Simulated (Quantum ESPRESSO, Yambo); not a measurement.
An input for Yambo 5.3.0 (InSe (GaSe-type monolayer)):

```
optics
bss
bse
em1s
dipoles
rim_cut
rim_w
RandQpts= 3000000
RandGvec= 100 RL
CUTGeo= "slab z"
RandGvecW= 9 RL
Chimod= "HARTREE"
BSKmod= "SEX"
BSEmod= "resonant"
BSSmod= "d"
BSENGexx= 1 RL
BSENGBlk= 4 Ry
% BSEQptR
 1 | 1 |
%
% BSEBands
 41 | 47 |
%
% BEnRange
 0 | 5 | eV
%
% BDmRange
 0.05 | 0.05 | eV
%
BEnSteps= 101
% BLongDir
 1 | 0 | 0 |
%
% BndsRnXs
 27 | 77 |
%
NGsBlkXs= 4 Ry
% LongDrXs
 1 | 1 | 0 |
%
% KfnQP_E
 1.359 | 1.0 | 1.0 |
%
WRbsWF
FFTGvecs= 47 Ry
```

```sh
OMP_NUM_THREADS=2 mpirun -n 4 yambo -F bse7.in -J bse7,bse6_W -C bse7 > bse7.log
```

The stored states that it reads are on a 12×12×1 mesh. The cell holds 4 atoms: 2 In and 2 Se. Cell: a = 4.088 Å, b = 4.088 Å, c = 19.000 Å, α = 90.0°, β = 90.0°, γ = 120.0°. Vacuum lies along c.

**Question.** How long will it take on 4 MPI ranks of Arm Neoverse V2, shared host, and how much memory?

It took 31 s; on shared hardware allow 15 s to 61 s. Peak host memory was 1.9 GiB.

The kernel grows as the square of the matrix size, and full diagonalisation as its cube.

[Paths, hosts, dates, memory and timing lines, banners, echoed tables and standing remarks are left out of the program output.]

[Logs are printed without paths, hosts, clocks, repeated set-up lines and the standing remarks that a program may print on its own settings, such as how far it seeks lower states.]

[Runs of the session that timed out or met a known fault of the program may be left out.]

[Hosts, paths, dates, database ids (printed as entryN), source tags and the programs' standing remarks are cut or masked in the printed files.]

[This study's Quantum ESPRESSO runs used version 7.5.]
